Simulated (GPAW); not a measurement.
# V K ELNES/XANES of VCrB2 (Amm2) from DFT

What does one-electron theory with a core hole give for the V K edge of VCrB2 (Amm2)?

Calculated with GPAW 26.7.0; X-ray absorption from dipole matrix elements to empty bands, plane-wave PAW LDA.

## (1) Set-up

It takes space group Amm2 (No. 38, orthorhombic). The conventional cell has a = 2.928 Å, b = 2.973 Å, c = 7.897 Å, α = 90.00°, β = 90.00°, γ = 90.00°. Nearest to Cr lie 7 B at 2.18 to 2.30 Å. Nearest to V lie 7 B at 2.19 to 2.27 Å. Nearest to B lie 2 B at 1.77 Å and 4 Cr at 2.18 Å and 3 V at 2.24 to 2.27 Å. Nearest to B lie 2 B at 1.77 Å and 4 V at 2.19 Å and 3 Cr at 2.22 to 2.30 Å. Farther neighbours are not listed.

As a file:

```xyz
4
Lattice="2.9281 0.0000 0.0000 0.0000 1.4865 3.9487 0.0000 -1.4865 3.9487" Properties=species:S:1:pos:R:3 pbc="T T T"
Cr    0.0000    0.0000    6.7420
V     1.4640    0.0000    1.1673
B     1.4640    0.0000    3.4412
B     0.0000    0.0000    4.4443
```

## (2) Ground state of the crystal

A plain self-consistent run shows whether there is a gap and which moments survive; both decide the set-up of the core-hole run.

Contents of scf.py:

```python
import numpy as np
from ase import Atoms
from ase.parallel import parprint, paropen
from gpaw import GPAW, PW, FermiDirac, Mixer, MixerDif, setup_paths
from gpaw.test import gen
setup_paths.insert(0, '.')
gen('V', name='nch1s', xcname='LDA', corehole=(1, 0, 0), write_xml=True)
from gpaw.mpi import world
world.barrier()

atoms = Atoms('CrVB2',
    cell=[[2.92808635, 0, 0],
     [0, 1.48648901, 3.94872825],
     [0, -1.48648901, 3.94872825]],
    scaled_positions=[[0, 0.85369861, 0.85369861],
     [0.5, 0.14780942, 0.14780942],
     [0.5, 0.43574125, 0.43574125],
     [0, 0.56275173, 0.56275173]],
    magmoms=[3.0, 2.0, 0.0, 0.0],
    pbc=True)
atoms.calc = calc = GPAW(legacy_gpaw=True, mode=PW(430, force_complex_dtype=True), xc='LDA', setups={1: 'nch1s'},
    kpts={'size': (8, 9, 9), 'gamma': True}, occupations=FermiDirac(0.05),
    charge=0, mixer=MixerDif(0.05, 8, 50), maxiter=150,
    convergence={'density': 0.0001, 'eigenstates': 1e-6}, txt='scf.txt')
energy = atoms.get_potential_energy() + calc.get_reference_energy()
ef = calc.get_fermi_level()
out = dict(energy=energy, fermi=ef, forces=atoms.get_forces().tolist(), magmoms=atoms.get_magnetic_moments().tolist())
parprint(f'all-electron energy {energy:.4f} eV, Fermi level {ef:.4f} eV')
ev = np.array([[calc.get_eigenvalues(k, s) for k in range(len(calc.get_ibz_k_points()))] for s in range(calc.get_number_of_spins())])
out['homo'], out['lumo'], out['counts'] = ev[ev < ef].max(), ev[ev > ef].min(), sorted(set((ev < ef).sum((0, 2)).tolist()))
out['filled'] = (ev[:, 0] < ef).sum(1).tolist()
import json
with paropen('out.json', 'w') as f:
    json.dump(out, f)
```

On the command line:

```
$ OMP_NUM_THREADS=1 mpirun -n 4 gpaw python scf.py
```

Numbers of over 12 decimals in the logs are rounded to 6 here.

Output:

```text
Input parameters:
  convergence: {density: 0.0001,
                eigenstates: 1e-06}
  kpts: {gamma: True,
         size: (8, 9, 9)}
  maxiter: 150
  mixer: {backend: pulay,
          beta: 0.05,
          method: difference,
          nmaxold: 8,
          weight: 50}
  mode: {ecut: 430.0,
         force_complex_dtype: True,
         name: pw}
  occupations: {fixmagmom: False,
                name: fermi-dirac,
                width: 0.05}
  setups: {1: nch1s}

Initialize ...

[... PAW data sets ...]

Reference energy: -55619.513764  # eV

Spin-polarized calculation.
Initial magnetic moment: 5.000000

[... convergence settings ...]
Symmetries present (total): 4
  [... symmetry matrices ...]

648 k-points: 8 x 9 x 9 Monkhorst-Pack grid + [1/16,0.000000,0.000000]
125 k-points in the irreducible part of the Brillouin zone
       k-points in crystal coordinates                weights
   0:     0.00000000    0.00000000    0.00000000          1/648
   1:     0.00000000    0.11111111   -0.11111111          2/648
   2:     0.00000000    0.11111111    0.00000000          4/648
   3:     0.00000000    0.11111111    0.11111111          2/648
   4:     0.00000000    0.22222222   -0.22222222          2/648
   5:     0.00000000    0.22222222   -0.11111111          4/648
   6:     0.00000000    0.22222222    0.00000000          4/648
   7:     0.00000000    0.22222222    0.11111111          4/648
   8:     0.00000000    0.22222222    0.22222222          2/648
   9:     0.00000000    0.33333333   -0.33333333          2/648
          ...
 124:     0.50000000    0.44444444    0.44444444          2/648

Wave functions: Plane wave expansion
  Cutoff energy: 430.000 eV
  Number of coefficients (min, max): 671, 710
  Pulay-stress correction: 0.000000 eV/Ang^3 (de/decut=0.000000)
  Using FFTW library
  Wavefunction extrapolation:
    Improved wavefunction reuse through dual PAW basis

Occupation numbers: Fermi-Dirac:
  width: 0.0500  # eV

Eigensolver
   Davidson(niter=2)

Densities:
  Coarse grid: 15*21*21 grid
  Fine grid: 30*42*42 grid
  Total Charge: 0.000000

Density mixing:
  Method: difference
  Backend: pulay
  Linear mixing parameter: 0.05
  old densities: 8
  Width of damping distribution: 1.1
  Damping of long wavelength oscillations: 50

[... Hamiltonian set-up ...]
Number of atoms: 4
Number of atomic orbitals: 30
Number of bands in calculation: 22
Number of valence electrons: 25
Bands to converge: occupied

... initialized

Initializing position-dependent things.

Density initialized from atomic densities
Creating initial wave functions:
  22 bands from LCAO basis set

       Cr

       B

          B

          V

Atomic positions and initial magnetic moments

Positions:
   0 Cr     0.000000   -0.000000    6.742048    ( 0.0000,  0.0000,  3.0000)
   1 V      1.464043    0.000000    1.167318    ( 0.0000,  0.0000,  2.0000)
   2 B      1.464043   -0.000000    3.441248    ( 0.0000,  0.0000,  0.0000)
   3 B      0.000000    0.000000    4.444307    ( 0.0000,  0.0000,  0.0000)

Unit cell:
           periodic     x           y           z      points  spacing
  1. axis:    yes    2.928086    0.000000    0.000000    15     0.1952
  2. axis:    yes    0.000000    1.486489    3.948728    21     0.1325
  3. axis:    yes    0.000000   -1.486489    3.948728    21     0.1325

  Lengths:   2.928086   4.219254   4.219254
  Angles:   41.257446  90.000000  90.000000

Effective grid spacing dv^(1/3) = 0.1732

iter:   1   -38.722401                   +5.0009
iter:   2   -38.896281   -0.67  -1.13    +2.4545
iter:   3   -38.156180   -0.60  -1.20    +0.5565
iter:   4   -37.951852   -1.82  -1.52    +0.3132
iter:   5   -37.907022   -2.46  -1.60    +0.1378
iter:   6   -37.916779   -1.77  -1.71    +0.0283
iter:   7   -37.906686c  -2.26  -2.18    +0.0028
iter:   8   -37.903878   -2.55  -2.28    -0.0091
iter:   9   -37.899032c  -2.62  -2.42    -0.0067
iter:  10   -37.899382c  -2.89  -2.78    -0.0027
iter:  11   -37.899612c  -3.08  -2.86    -0.0013
iter:  12   -37.899539c  -3.12  -2.86    -0.0003
iter:  13   -37.899868c  -3.30  -3.22    +0.0001
iter:  14   -37.899947c  -3.50  -3.21    +0.0001
[...]
iter:  19   -37.900111c  -4.59  -3.69    +0.0001
iter:  20   -37.900119c  -4.75  -3.88    +0.0001
iter:  21   -37.900121c  -4.93  -3.84    +0.0000
iter:  22   -37.900124c  -5.23  -4.19c   +0.0000
iter:  23   -37.900126c  -5.36  -4.45c   +0.0000
iter:  24   -37.900127c  -5.63  -4.62c   +0.0000
iter:  25   -37.900128c  -5.81  -4.75c   +0.0000
iter:  26   -37.900128c  -5.99  -4.87c   +0.0000
iter:  27   -37.900129c  -6.22c -5.01c   +0.0000

Converged after 27 iterations.

Dipole moment: (0.000000, 0.000000, 0.245093) |e|*Ang

Total magnetic moment: (0.000000, 0.000000, 0.000019)
Local magnetic moments:
   0 Cr ( 0.000000,  0.000000,  0.000044)
   1 V  ( 0.000000,  0.000000,  0.000004)
   2 B  ( 0.000000,  0.000000, -0.000001)
   3 B  ( 0.000000,  0.000000, -0.000001)

Energy contributions relative to reference atoms: (reference = -55619.513764)

Kinetic:         -1.956180
Potential:       -2.408508
External:        +0.000000
XC:             -33.773364
Entropy (-ST):   -0.019722
Local:           +0.247785
SIC:             +0.000000
--------------------------
Free energy:    -37.909990
Extrapolated:   -37.900129

Spin contamination: 0.000012 electrons
Showing only first 2 kpts
                      Up                     Down
 Kpt  Band  Eigenvalues  Occupancy  Eigenvalues  Occupancy
  0    10     10.26472    1.00000     10.26472    1.00000
  0    11     11.21261    0.99985     11.21262    0.99985
  0    12     11.55635    0.87524     11.55636    0.87522
  0    13     11.75158    0.12384     11.75160    0.12381

  1    10     10.38642    1.00000     10.38644    1.00000
  1    11     10.88046    1.00000     10.88047    1.00000
  1    12     10.92047    1.00000     10.92048    1.00000
  1    13     11.45547    0.98140     11.45547    0.98139

Fermi level: 11.65375

No gap
No difference between direct/indirect transitions

Forces in eV/Ang:
  0 Cr    0.00000    0.00000    0.05313
  1 V     0.00000    0.00000   -0.11691
  2 B     0.00000    0.00000    0.13338
  3 B     0.00000    0.00000   -0.07022
Scalar-relativistic atomic LDA calculation for V (Vanadium, Z=23)
Core hole in 1s state (1s occupation: 2.0)
600 radial gridpoints.
|------------------------------------------------|
|------------------------------------------------|
[... the atom generator's iteration count ...]

Energy contributions:
-------------------------
Kinetic:     +955.029371
XC:           -43.122236
Potential:  -1858.849044
-------------------------
Total:       -946.941909

state      eigenvalue         ekin         rmax
-----------------------------------------------
1s^2.0 :  -196.597232   257.919670        0.044
2s^2.0 :   -22.085145    45.302139        0.256
2p^6.0 :   -18.478769    44.150141        0.208
3s^2.0 :    -2.565793     9.552670        0.820
3p^6.0 :    -1.615533     8.189495        0.844
3d^3.0 :    -0.197746     4.508086        0.888
4s^2.0 :    -0.178072     0.959169        2.730
4p^0.0 :    -0.056085     0.492748        3.640
-----------------------------------------------
(units: Bohr and Hartree)

Generating PAW setup
Kinetic energy of the core from tauc = 876.584188
Cutoffs:
rc(s)=2.370
rc(p)=2.420
rc(d)=2.210
rc(vbar)=2.310
rc(comp)=2.240
rc(nct)=2.420

Kinetic energy of the core states: 871.344464
Charge: 0.0
Core electrons: 10.0
Valence electrons: 13.0
Pseudo-core charge: 0.000000
Shape function alpha=1.993
Pseudo-electron charge 4.828295
state    eigenvalue         norm
--------------------------------
3s(2) :    -2.565793     0.236428
4s(2) :    -0.178072     1.003464
3p(6) :    -1.615533     0.171625
4p(0) :    -0.056085     0.989693
3d(3) :    -0.197746     0.439587
*d    :     0.802254
--------------------------------

Diagonalizing with gridspacing h=0.050

state   all-electron     PAW
-------------------------------
3s:      -2.565793    -2.566150
3p:      -1.615533    -1.616425
3d:      -0.197746    -0.198316
*f:                    0.067119
-------------------------------
all-electron energy -55657.4139 eV, Fermi level 11.6538 eV
```

The job ended after 39 s (4 MPI ranks of Intel Xeon Platinum 8488C (Sapphire Rapids), shared host; peak memory 0.25 GiB; 2.6 min of CPU time).

The mesh shows no gap, so the system is treated as a metal and the core electron is put at the Fermi level (neutral cell).

## (3) Spectrum without a core hole, V atom 2

Without a hole the spectrum is the empty density of states of the right symmetry on the absorber, weighted by matrix elements. It needs only the small cell and serves as the baseline. The data set with a hole of occupation 0 only carries the core orbital.

The absorber has 4 B at 2.19 Å, 2 B at 2.24 Å and 1 B at 2.27 Å (7-fold, site symmetry mm2).

Contents of xas.py:

```python
import numpy as np
from ase import Atoms
from ase.parallel import parprint, paropen
from gpaw import GPAW, PW, FermiDirac, Mixer, MixerDif, setup_paths
from gpaw.test import gen
setup_paths.insert(0, '.')
gen('V', name='nch1s', xcname='LDA', corehole=(1, 0, 0), write_xml=True)
from gpaw.mpi import world
world.barrier()

atoms = Atoms('CrVB2',
    cell=[[2.92808635, 0, 0],
     [0, 1.48648901, 3.94872825],
     [0, -1.48648901, 3.94872825]],
    scaled_positions=[[0, 0.85369861, 0.85369861],
     [0.5, 0.14780942, 0.14780942],
     [0.5, 0.43574125, 0.43574125],
     [0, 0.56275173, 0.56275173]],
    magmoms=[3.0, 2.0, 0.0, 0.0],
    pbc=True)
atoms.calc = calc = GPAW(legacy_gpaw=True, mode=PW(430, force_complex_dtype=True), xc='LDA', setups={1: 'nch1s'},
    kpts={'size': (12, 12, 12), 'gamma': True}, occupations=FermiDirac(0.1),
    charge=0, mixer=MixerDif(0.05, 8, 50), maxiter=150,
    convergence={'density': 0.0001, 'eigenstates': 1e-6}, txt='scf.txt')
energy = atoms.get_potential_energy() + calc.get_reference_energy()
ef = calc.get_fermi_level()
out = dict(energy=energy, fermi=ef, forces=atoms.get_forces().tolist(), magmoms=atoms.get_magnetic_moments().tolist())
parprint(f'all-electron energy {energy:.4f} eV, Fermi level {ef:.4f} eV')
ev = np.array([[calc.get_eigenvalues(k, s) for k in range(len(calc.get_ibz_k_points()))] for s in range(calc.get_number_of_spins())])
out['homo'], out['lumo'], out['counts'] = ev[ev < ef].max(), ev[ev > ef].min(), sorted(set((ev < ef).sum((0, 2)).tolist()))
out['filled'] = (ev[:, 0] < ef).sum(1).tolist()

from ase.units import Ha
from gpaw.xas import dipole_matrix_elements
nb = int(calc.get_number_of_electrons() / 2) + 34
top = nb
nscf = calc.fixed_density(kpts={'size': (6, 7, 7), 'gamma': True},
    convergence={'eigenstates': 1.0}, txt='nscf.txt')
nscf.diagonalize_full_hamiltonian(nbands=nb)
cell = atoms.cell.array
ops = [cell.T @ U.T @ np.linalg.inv(cell.T) for U in nscf.wfs.kd.symmetry.op_scc]
E = np.arange(-25, 34, 0.1)
fwhm = np.interp(E, [4, 25], [1.01, 3.5])
Y, X, zero, highest = 0, 0, 1e9, 1e9
for spin in range(nscf.get_number_of_spins()):
    wfs = nscf.wfs
    mine = wfs.bd.get_slice()  # this rank's bands
    A = dipole_matrix_elements(wfs.setups[1])
    eps = np.zeros((wfs.kd.nibzkpts, nb))
    d = np.zeros((3, A.shape[1], wfs.kd.nibzkpts, nb), complex)
    for kpt in wfs.kpt_u:
        if kpt.s == spin and 1 in kpt.P_ani:
            eps[kpt.k, mine] = kpt.eps_n * Ha
            d[:, :, kpt.k, mine] = (kpt.weight * wfs.nspins / 2) ** 0.5 * np.inner(A, kpt.P_ani[1])
    world.sum(eps)
    world.sum(d)
    T = np.einsum('amkn,bmkn->abkn', d, d.conj()).real
    T = sum(np.einsum('ai,ijkn,bj->abkn', R, T, R) for R in ops) / len(ops)
    empty = eps > ef
    zero, highest = min(zero, eps[empty].min()), min(highest, eps[:, top - 1].min())
    lines = [(eps, T, empty)] if spin == 0 else lines + [(eps, T, empty)]
for eps, T, empty in lines:
    f = np.einsum('aakn->akn', T).reshape(3, -1)
    x = eps.ravel() - zero
    w = np.interp(x, E, fwhm) / 2.35482
    g = np.exp(-0.5 * ((E[:, None] - x) / w) ** 2) / (w * (2 * np.pi) ** 0.5)
    Y = Y + (f * empty.ravel()) @ g.T
    X = X + (f * ~empty.ravel()) @ g.T
out.update(E=E.round(2).tolist(), xas=Y.tolist(), xes=X.tolist(), zero=zero, valid=highest - zero, nk=len(eps), nb=nb)
for i in range(0, len(E), 10):
    parprint(f'{E[i]:7.2f}', *(f'{v:10.3e}' for v in Y[:, i]))
import json
with paropen('out.json', 'w') as f:
    json.dump(out, f)
```

On the command line:

```
$ OMP_NUM_THREADS=1 mpirun -n 4 gpaw python xas.py
```

Output:

```text
Input parameters:
  convergence: {density: 0.0001,
                eigenstates: 1e-06}
  kpts: {gamma: True,
         size: (12, 12, 12)}
  maxiter: 150
  mixer: {backend: pulay,
          beta: 0.05,
          method: difference,
          nmaxold: 8,
          weight: 50}
  mode: {ecut: 430.0,
         force_complex_dtype: True,
         name: pw}
  occupations: {fixmagmom: False,
                name: fermi-dirac,
[...]
3s:      -2.565793    -2.566150
3p:      -1.615533    -1.616425
3d:      -0.197746    -0.198316
*f:                    0.067119
-------------------------------
all-electron energy -55657.4170 eV, Fermi level 11.6460 eV
 -25.00 1.115e-254 3.765e-254 9.441e-255
 -24.00 6.513e-245 2.164e-244 5.616e-245
 -23.00 2.429e-235 7.929e-235 2.137e-235
 -22.00 5.786e-226 1.853e-225 5.204e-226
[...]
32.00  1.139e-06  1.110e-06  8.096e-07
  33.00  1.150e-06  1.080e-06  8.170e-07
[key lines of the parts left out:]
Converged after 30 iterations.
Dipole moment: (0.000000, 0.000000, 0.245362) |e|*Ang
Free energy:    -37.939473
Fermi level: 11.64596
```

Wall time 2.1 min (4 MPI ranks); peak memory 0.36 GiB.

The V K spectrum, V atom 2, no core hole (energy from the lowest empty level; intensity scaled to a mean of 1 over the first 20 eV; polarised curves are means over the symmetry-equivalent atoms):

```csv
E (eV),isotropic,ε ∥ x,ε ∥ y,ε ∥ z
-2.00,0.00,0.00,0.00,0.00
-1.25,0.00,0.00,0.00,0.00
-0.50,0.03,0.05,0.02,0.02
0.25,0.20,0.29,0.17,0.14
1.00,0.33,0.39,0.34,0.28
1.75,0.35,0.29,0.45,0.31
2.50,0.38,0.36,0.43,0.36
3.25,0.43,0.56,0.36,0.38
4.00,0.48,0.51,0.44,0.48
4.75,0.45,0.38,0.52,0.45
5.50,0.43,0.38,0.56,0.35
6.25,0.34,0.42,0.42,0.18
7.00,0.28,0.40,0.33,0.11
7.75,0.36,0.44,0.46,0.20
8.50,0.62,0.59,0.84,0.43
9.25,0.76,0.67,0.92,0.69
10.00,0.91,0.83,0.89,1.01
10.75,1.11,1.09,0.92,1.33
11.50,1.24,1.30,0.95,1.48
12.25,1.22,1.35,0.96,1.36
13.00,1.12,1.27,1.04,1.06
13.75,1.16,1.33,1.23,0.93
14.50,1.35,1.50,1.40,1.14
15.25,1.50,1.56,1.48,1.46
16.00,1.63,1.56,1.59,1.75
16.75,1.83,1.60,1.77,2.12
17.50,2.03,1.69,1.90,2.51
18.25,2.13,1.84,1.91,2.63
19.00,2.19,2.15,1.95,2.47
19.75,2.24,2.45,2.04,2.23
20.50,2.18,2.45,2.07,2.03
21.25,1.92,2.04,1.91,1.81
22.00,1.55,1.47,1.63,1.55
22.75,1.23,1.02,1.37,1.31
23.50,1.04,0.78,1.20,1.15
24.25,0.97,0.72,1.12,1.07
25.00,0.97,0.76,1.11,1.05
25.75,1.04,0.88,1.16,1.07
26.50,1.13,1.01,1.26,1.12
27.25,1.23,1.13,1.38,1.19
28.00,1.32,1.20,1.48,1.27
28.75,1.37,1.25,1.56,1.29
29.50,1.38,1.29,1.59,1.27
30.25,1.39,1.37,1.60,1.21
31.00,1.40,1.47,1.58,1.16
31.75,1.42,1.57,1.56,1.13
```

Main maxima below 30 eV (height): 3.8 eV (0.49), 11.7 eV (1.25) and 19.9 eV (2.24). A K edge sees empty p states. The weak features of the first eV are p character mixed into the empty d bands; the main 4p edge lies above them.

The same matrix elements for filled bands give the V K emission of V atom 2 (ground-state approximation; energy from the lowest empty level, largest value 1):

```csv
E (eV),emission
-24.00,0.00
-23.25,0.00
-22.50,0.00
-21.75,0.00
-21.00,0.00
-20.25,0.00
-19.50,0.00
-18.75,0.00
-18.00,0.00
-17.25,0.00
-16.50,0.00
-15.75,0.00
-15.00,0.00
-14.25,0.00
-13.50,0.00
-12.75,0.02
-12.00,0.11
-11.25,0.24
-10.50,0.28
-9.75,0.18
-9.00,0.16
-8.25,0.10
-7.50,0.18
-6.75,0.31
-6.00,0.29
-5.25,0.49
-4.50,0.63
-3.75,0.83
-3.00,0.98
-2.25,0.77
-1.50,0.29
-0.75,0.07
0.00,0.03
0.75,0.00
1.50,0.00
2.25,0.00
3.00,0.00
```

Emission maxima: -10.6 eV (0.29) and -3.2 eV (1.00).

## (4) Reference energy of the supercell

The photon energy needs a difference of total energies, so the cell and mesh of the coming hole run are first run without a hole.

scf.py, as its differences from that of step 2:

```diff
@@ -10,14 +10,26 @@
 
-atoms = Atoms('CrVB2',
-    cell=[[2.92808635, 0, 0],
-     [0, 1.48648901, 3.94872825],
-     [0, -1.48648901, 3.94872825]],
-    scaled_positions=[[0, 0.85369861, 0.85369861],
-     [0.5, 0.14780942, 0.14780942],
-     [0.5, 0.43574125, 0.43574125],
-     [0, 0.56275173, 0.56275173]],
-    magmoms=[3.0, 2.0, 0.0, 0.0],
+atoms = Atoms('Cr4V4B8',
+    cell=[[2.92808635, -1.48648901, 3.94872825],
+     [-2.92808635, 1.48648901, 3.94872825],
+     [0, -5.94595604, 0]],
+    scaled_positions=[[0.85369861, 0.85369861, 0],
+     [0.35369861, 0.35369861, 0.25],
+     [0.85369861, 0.85369861, 0.5],
+     [0.35369861, 0.35369861, 0.75],
+     [0.39780942, 0.89780942, 0.875],
+     [0.89780942, 0.39780942, 0.125],
+     [0.39780942, 0.89780942, 0.375],
+     [0.89780942, 0.39780942, 0.625],
+     [0.68574125, 0.18574125, 0.875],
+     [0.18574125, 0.68574125, 0.125],
+     [0.68574125, 0.18574125, 0.375],
+     [0.18574125, 0.68574125, 0.625],
+     [0.56275173, 0.56275173, 0],
+     [0.06275173, 0.06275173, 0.25],
+     [0.56275173, 0.56275173, 0.5],
+     [0.06275173, 0.06275173, 0.75]],
+    magmoms=[3.0, 3.0, 3.0, 3.0, 2.0, 2.0, 2.0, 2.0, 0.0, 0.0, 0.0, 0.0, 0.0, 0.0, 0.0, 0.0],
     pbc=True)
-atoms.calc = calc = GPAW(legacy_gpaw=True, mode=PW(430, force_complex_dtype=True), xc='LDA', setups={1: 'nch1s'},
-    kpts={'size': (8, 9, 9), 'gamma': True}, occupations=FermiDirac(0.05),
+atoms.calc = calc = GPAW(legacy_gpaw=True, mode=PW(430, force_complex_dtype=True), xc='LDA', setups={4: 'nch1s'},
+    kpts={'size': (4, 4, 4), 'gamma': True}, occupations=FermiDirac(0.1),
     charge=0, mixer=MixerDif(0.05, 8, 50), maxiter=150,
```

On the command line:

```
$ OMP_NUM_THREADS=1 mpirun -n 4 gpaw python scf.py
```

Output:

```text
Input parameters:
  convergence: {density: 0.0001,
                eigenstates: 1e-06}
  kpts: {gamma: True,
         size: (4, 4, 4)}
  maxiter: 150
  mixer: {backend: pulay,
          beta: 0.05,
          method: difference,
          nmaxold: 8,
          weight: 50}
  mode: {ecut: 430.0,
         force_complex_dtype: True,
         name: pw}
  occupations: {fixmagmom: False,
                name: fermi-dirac,
[...]
4s(2) :    -0.178072     1.003464
3p(6) :    -1.615533     0.171625
4p(0) :    -0.056085     0.989693
3d(3) :    -0.197746     0.439587
*d    :     0.802254
--------------------------------

Diagonalizing with gridspacing h=0.050

state   all-electron     PAW
-------------------------------
3s:      -2.565793    -2.566150
3p:      -1.615533    -1.616425
3d:      -0.197746    -0.198316
*f:                    0.067119
-------------------------------
all-electron energy -222629.6903 eV, Fermi level 11.6360 eV
[key lines of the parts left out:]
Converged after 37 iterations.
Dipole moment: (0.000000, 0.000000, 10.741200) |e|*Ang
Free energy:   -151.770033
Fermi level: 11.63600
```

Elapsed: 3 min, on 4 MPI ranks; peak memory 0.47 GiB.

Reference energy: -222629.690 eV with the cores included.

[end of part 1 of 2]

[Banner, clock and machine lines of the logs are left out without a mark of their own.]

[Logs are printed without paths, hosts, clocks, repeated set-up lines and the standing remarks that a program may print on its own settings, such as how far it seeks lower states.]

[Hosts, paths, dates, database ids (printed as entryN), source tags and the programs' standing remarks are cut or masked in the printed files.]

[Lists of maxima count a maximum above −3 eV only where it reaches 4 % of the highest in the window and stands out from its surroundings by 2 % of it (1.5 % where it reaches 55 %); shoulders and weaker maxima are passed over, and of the rest the first, up to two pre-edge ones and the few strongest are named.]
